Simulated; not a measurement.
# CdH2 (model cell, started as fluorite): phonon inputs changed, part 2 of 2

Wanted: the effect of changed and faulty phonon settings on CdH2 (model cell, started as fluorite).

DFT PBEsol, scalar-relativistic, plane waves, PAW.

So far, highest frequency on the path or at a solved wavevector (cm⁻¹): step 3 (the dispersion) 977.

The structure was built from a prototype and need not be the compound's stable phase.

## (5) Test: SCF threshold 1e-07 eV

The change under test: SCF threshold 1e-07 eV. Left out, the threshold of a response run is 1e-10 eV or tighter, since second derivatives need a tighter ground state than energies do; the typed value is looser. Against the base run the input also has a 2×2×2 q mesh.

input.yaml reads:

```yaml
crystal:
  lattice:
    - [0.0, 2.5074531997, 2.5074531997]
    - [2.5074531997, 0.0, 2.5074531997]
    - [2.5074531997, 2.5074531997, 0.0]
  atoms:
    - { symbol: Cd, position: [0.0, 0.0, 0.0] }
    - { symbol: H, position: [0.25, 0.25, 0.25] }
    - { symbol: H, position: [0.75, 0.75, 0.75] }
kpoints:
  mp_grid: { grid: [16, 16, 16] }
hamiltonian:
  xc: pbesol
scf:
  occupations: { method: methfessel_paxton, width: 0.2 }
  convergence: { dr2_threshold: 1.0e-07 }
output:
  eigenvalues: true
phonons:
  method: dfpt
  qmesh: [2, 2, 2]
  temperatures: { t_max: 1000, t_step: 50 }
  qpath:
    path:
      - [[0.0, 0.0, 0.0], [0.5, 0.0, 0.5], [0.625, 0.25, 0.625]]
      - [[0.375, 0.375, 0.75], [0.0, 0.0, 0.0], [0.5, 0.5, 0.5], [0.5, 0.25, 0.75], [0.5, 0.0, 0.5]]
    npoints: 10
```

Launch:

```console
> dft run input.yaml --threads 4 --pin off --max-ram 7168MiB --backend cpu --events-out ev --progress --plain --runs-dir out
```

Numbers of over 12 decimals in the logs are rounded to 6 here.

Log:

```text
[...]
Crystal: 3 atoms, lattice volume = 31.530 Å³
Basis set: ecut = 420 eV, 609 PW (Γ), exchange–correlation on 48×48×48 points (8 copies of the dense FFT grid, shifted against one another)
Bands: 15, of which v1, the nominal top of the filled ones, is band 11 counted from 1 (10 counted from 0)
Symmetry: 48 space group operations
k-points: 145 of 4096
[...]
SCF iter   1: F=—  HF=-8213.774310 eV  |F-HF|=—  |Δ(HF+E_count)|=         —  Δρ=1.27e-2  dr2=3.73e-2  ethr=1.77e-3  ⟨swp⟩=4.2  Hψ=9699  notcnv=0
[...]
SCF iter   7: F=-8213.763339 eV  HF=-8213.763339 eV  |F-HF|=1.95e-9  |Δ(HF+E_count)|=   8.45e-8  S|Δr|=    0.00e0  Δρ=3.00e-6  dr2=1.18e-9  ethr=4.55e-10  ⟨swp⟩=8.0  Hψ=12677  notcnv=0
SCF 1 converged in 7 iterations: F = -8213.763339 eV  dr2 = 1.18e-9
[...]
SCF iter   2: F=-8213.763339 eV  HF=-8213.763339 eV  |F-HF|=1.49e-10  |Δ(HF+E_count)|=   2.00e-9  S|Δr|=    0.00e0  Δρ=1.17e-6  dr2=2.40e-10  ethr=5.58e-12  ⟨swp⟩=4.3  Hψ=6543  notcnv=0
SCF 2 converged in 2 iterations: F = -8213.763339 eV  dr2 = 2.40e-10
[...]
SCF converged after 7 iterations
[...]
Free energy (F): -8213.763339 eV
[...]
Internal energy: -8213.763213 eV  (E = F + TS)
E sigma→0 (E₀):  -8213.763307 eV
Entropy (-TS):   -0.000126 eV (-0.042 meV/atom)
Fermi energy:    9.768202 eV
[...]
--- Band table (eV; the first three rows and the last of 145) ---
  k-point 0: bands = [... 7 lower, 1.0663, 1.3659, 1.3659, 10.1398, 20.3817, 20.3817, 20.3817, 20.6314]
  k-point 1: bands = [... 7 lower, 1.0753, 1.3642, 1.3642, 10.1333, 19.2369, 20.1096, 20.1096, 20.2961]
  k-point 2: bands = [... 7 lower, 1.0986, 1.3622, 1.3622, 10.0758, 17.6441, 19.5419, 19.6014, 19.6014]
  k-point 144: bands = [... 7 lower, 1.4071, 1.5539, 6.6335, 6.6335, 9.2942, 11.8945, 19.1217, 19.1217]
[...]
ASR residual: 1.040e-4 → 0.000e0 eV/Å²; symmetrization residual: 5.818e-7 eV/Å²
  ASR residual per site (eV/Å²): 1.04e-4 6.30e-5 6.30e-5
  Γ frequencies (cm⁻¹): -219.64 -219.64 -219.64 0.00 0.00 0.00 664.18 664.18 664.18
--- Phonons (arbitrary-q DFPT): 3 irreducible q on the 2×2×2 mesh ---
[...]
interpolated dispersion: 62 rows × 9 modes
[...]
```

Run time: 58 s. Hardware: 4 threads of Arm Neoverse V1, shared host; peak memory 1.4 GiB; 3.7 min of CPU time.

Numbers from this step:

```yaml
sum_rule_residual_before_enforcement: 1.04e-4 eV/Å²
highest_frequency_on_the_path_or_at_a_solved_wavevector: 1119 cm⁻¹
```

Frequencies (cm⁻¹) solved at each irreducible wavevector; negative means imaginary. Frequencies by wavevector, by row:

```csv
q in reciprocal lattice units,star,mode 1,mode 2,mode 3,mode 4,mode 5,mode 6,mode 7,mode 8,mode 9
0 0 0,1,-219.6,-219.6,-219.6,0,0,0,664.2,664.2,664.2
0 0 -0.5,4,4.2,4.2,78.7,360.8,566.7,566.7,626.4,661.7,661.7
0 -0.5 -0.5,3,-1767,-1136,-1136,32.3,32.3,120.6,912.2,912.2,970.6
```

Patterns of degenerate modes are one choice out of their space. Modes at Γ, with each element's share of the kinetic energy (negative means imaginary):

```csv
mode,frequency (cm⁻¹),symmetry,Cd %,H %
1,-219.6,T1u,2,98
2,-219.6,T1u,2,98
3,-219.6,T1u,2,98
4,0.0,acoustic,98,2
5,0.0,acoustic,98,2
6,0.0,acoustic,98,2
7,664.2,T2g,0,100
8,664.2,T2g,0,100
9,664.2,T2g,0,100
```

With SCF threshold 1e-07 eV the modes at Γ move by less than 0.1 cm⁻¹.

## (6) Test: a typed displacement of 0.03 Å

The change under test: a typed displacement of 0.03 Å. A short step drowns in force noise and a long one picks up anharmonic terms. Against the base run the input also has finite displacements, to which this key belongs, in place of linear response, in a 2×2×2 supercell.

Edit input.yaml of step 5 so:

```diff
@@ -15,3 +15,2 @@
   occupations: { method: methfessel_paxton, width: 0.2 }
-  convergence: { dr2_threshold: 1.0e-07 }
 output:
@@ -19,4 +18,4 @@
 phonons:
-  method: dfpt
-  qmesh: [2, 2, 2]
+  method: fd
+  supercell: [2, 2, 2]
   temperatures: { t_max: 1000, t_step: 50 }
@@ -27 +26,2 @@
     npoints: 10
+  amplitude: 0.03
```

Log:

```text
[...]
Crystal: 24 atoms, lattice volume = 252.243 Å³
Basis set: ecut = 420 eV, 4957 PW (Γ), exchange–correlation on 96×96×96 points (8 copies of the dense FFT grid, shifted against one another)
Bands: 102, of which v1, the nominal top of the filled ones, is band 88 counted from 1 (87 counted from 0)
Symmetry: 384 space group operations
k-points: 29 of 512
[...]
SCF iter   1: F=—  HF=-65710.106711 eV  |F-HF|=—  |Δ(HF+E_count)|=         —  Δρ=3.21e-7  dr2=1.45e-10  ethr=5.68e-12  ⟨swp⟩=3.0  Hψ=7652  notcnv=0
[...]
SCF iter   2: F=-65710.106711 eV  HF=-65710.106711 eV  |F-HF|=4.37e-11  |Δ(HF+E_count)|=  2.33e-10  S|Δr|=    0.00e0  Δρ=1.33e-7  dr2=2.53e-11  ethr=1.00e-12  ⟨swp⟩=3.0  Hψ=7270  notcnv=0
SCF 1 converged in 2 iterations: F = -65710.106711 eV  dr2 = 2.53e-11
[...]
Crystal: 3 atoms, lattice volume = 31.530 Å³
Basis set: ecut = 420 eV, 609 PW (Γ), exchange–correlation on 48×48×48 points (8 copies of the dense FFT grid, shifted against one another)
Bands: 15, of which v1, the nominal top of the filled ones, is band 11 counted from 1 (10 counted from 0)
Symmetry: 48 space group operations
k-points: 145 of 4096
[...]
SCF iter   2: F=-8213.763339 eV  HF=-8213.763339 eV  |F-HF|=1.82e-12  |Δ(HF+E_count)|=   2.38e-6  S|Δr|=    0.00e0  Δρ=1.61e-7  dr2=5.80e-12  ethr=1.00e-12  ⟨swp⟩=4.7  Hψ=6684  notcnv=0
SCF 2 converged in 2 iterations: F = -8213.763339 eV  dr2 = 5.80e-12
[...]
Symmetry: 8 space group operations
k-points: 59 of 512 (time reversal used)
[...]
SCF iter   9: F=-65710.105901 eV  HF=-65710.105901 eV  |F-HF|=5.82e-11  |Δ(HF+E_count)|=  2.91e-11  S|Δr|=    0.00e0  Δρ=1.10e-7  dr2=4.10e-11  ethr=1.00e-12  ⟨swp⟩=3.4  Hψ=17000  notcnv=0
SCF 3 converged in 9 iterations: F = -65710.105901 eV  dr2 = 4.10e-11
Symmetry: 4 space group operations
k-points: 95 of 512 (time reversal used)
[...]
SCF iter   9: F=-65710.106709 eV  HF=-65710.106709 eV  |F-HF|=2.91e-11  |Δ(HF+E_count)|=    0.00e0  S|Δr|=    0.00e0  Δρ=8.26e-8  dr2=1.59e-11  ethr=1.00e-12  ⟨swp⟩=3.8  Hψ=27486  notcnv=0
SCF 4 converged in 9 iterations: F = -65710.106709 eV  dr2 = 1.59e-11
[...]
WARN: the harmonic batch's force constants are those of the typed 0.03 Å and are not confirmed by those of another step (scf.occupations.method, Limitations): at a shorter step the SCFs' stop would leave too much of the work: a tighter phonons.dr2_threshold lets one be taken
SCF converged after 2 iterations
[...]
Free energy (F): -65710.106711 eV
[...]
Internal energy: -65710.105705 eV  (E = F + TS)
E sigma→0 (E₀):  -65710.106459 eV
Entropy (-TS):   -0.001006 eV (-0.042 meV/atom)
Fermi energy:    9.768197 eV
[...]
--- Band table (eV; the first three rows and the last of 29) ---
  k-point 0: bands = [... 84 lower, 8.9461, 8.9461, 8.9461, 10.0669, 10.0669, 10.0669, 10.1398, 13.7910, ... 10 higher]
  k-point 1: bands = [... 84 lower, 9.1097, 9.1097, 9.1097, 9.8176, 9.8176, 9.8176, 10.1333, 13.8651, ... 10 higher]
  k-point 2: bands = [... 84 lower, 9.0656, 9.0656, 9.0656, 9.7182, 9.7182, 9.7182, 10.0758, 13.7895, ... 10 higher]
  k-point 28: bands = [... 84 lower, 9.3363, 9.3363, 9.3363, 9.3363, 10.3537, 10.3537, 10.3537, 10.3537, ... 10 higher]
--- Phonons: 2 displaced members + reference (amplitude 0.03 Å, Σ member SCF iterations 18) ---
  symmetry images taken by strict's conditions (phonons.symmetry_images: auto; settled by no image being taken that strict refuses)
  ASR residual: 1.414e-3 → 0.000e0 eV/Å²; symmetrization residual: 1.864e-4 eV/Å²
  largest component of a force at the reference: 6.4e-19 eV/Å
  ASR residual per site (eV/Å²): 1.41e-3 7.25e-4 7.25e-4
  Γ frequencies (cm⁻¹): -219.47 -219.47 -219.47 0.00 0.00 0.00 663.98 663.98 663.98
[...]
```

Wall time 95 s (4 threads); peak memory 2.1 GiB.

This step gave:

| Property | Result |
| --- | --- |
| atoms in the supercell | 24 |
| sum-rule residual before enforcement | 0.001414 eV/Å² |
| lowest frequency on the path | -1765 cm⁻¹ |
| highest optical mode at the zone centre (no LO-TO term) | 664.0 cm⁻¹ |
| lowest optical zone-centre mode | -219.5 cm⁻¹ |

Patterns of degenerate modes are one choice out of their space. Modes at Γ, with each element's share of the kinetic energy (negative means imaginary):

```
mode  frequency (cm⁻¹)  symmetry  Cd %  H %
   1            -219.5       T1u     2   98
   2            -219.5       T1u     2   98
   3            -219.5       T1u     2   98
   4               0.0  acoustic    98    2
   5               0.0  acoustic    98    2
   6               0.0  acoustic    98    2
   7             664.0       T2g     0  100
   8             664.0       T2g     0  100
   9             664.0       T2g     0  100
```

With finite displacements and a typed displacement of 0.03 Å in place of linear response, the modes at Γ move by up to 0.2 cm⁻¹.

## (7) What came out

| Item | Value |
| --- | --- |
| highest optical mode at the zone centre (no LO-TO term), base | 664 cm⁻¹ |
| lowest optical zone-centre mode, base | -220 cm⁻¹ |
| highest optical mode at the zone centre (no LO-TO term), SCF threshold 1e-07 eV | 664 cm⁻¹ |
| lowest optical zone-centre mode, SCF threshold 1e-07 eV | -220 cm⁻¹ |
| highest optical mode at the zone centre (no LO-TO term), a typed displacement of 0.03 Å | 664 cm⁻¹ |
| lowest optical zone-centre mode, a typed displacement of 0.03 Å | -219 cm⁻¹ |

In words: With finite displacements in the unit cell alone the run was refused at the start: finite displacements without a supercell. With SCF threshold 1e-07 eV the modes at Γ move by less than 0.1 cm⁻¹. With finite displacements and a typed displacement of 0.03 Å in place of linear response, the modes at Γ move by up to 0.2 cm⁻¹. The base run itself has imaginary modes: it ran to its end, but the structure is not a minimum. With no gap, or one that is small against the smearing, the frequencies hang on the k mesh and the smearing, most of all near Kohn anomalies. The starting cell was built on a prototype and not taken from a measurement, so the phase need not exist. These are harmonic frequencies at zero temperature: anharmonic shifts, linewidths and thermal expansion are left out.

[Logs are printed without paths, hosts, clocks, repeated set-up lines and the standing remarks that a program may print on its own settings, such as how far it seeks lower states.]

[Hosts, paths, dates, database ids (printed as entryN), source tags and the programs' standing remarks are cut or masked in the printed files.]
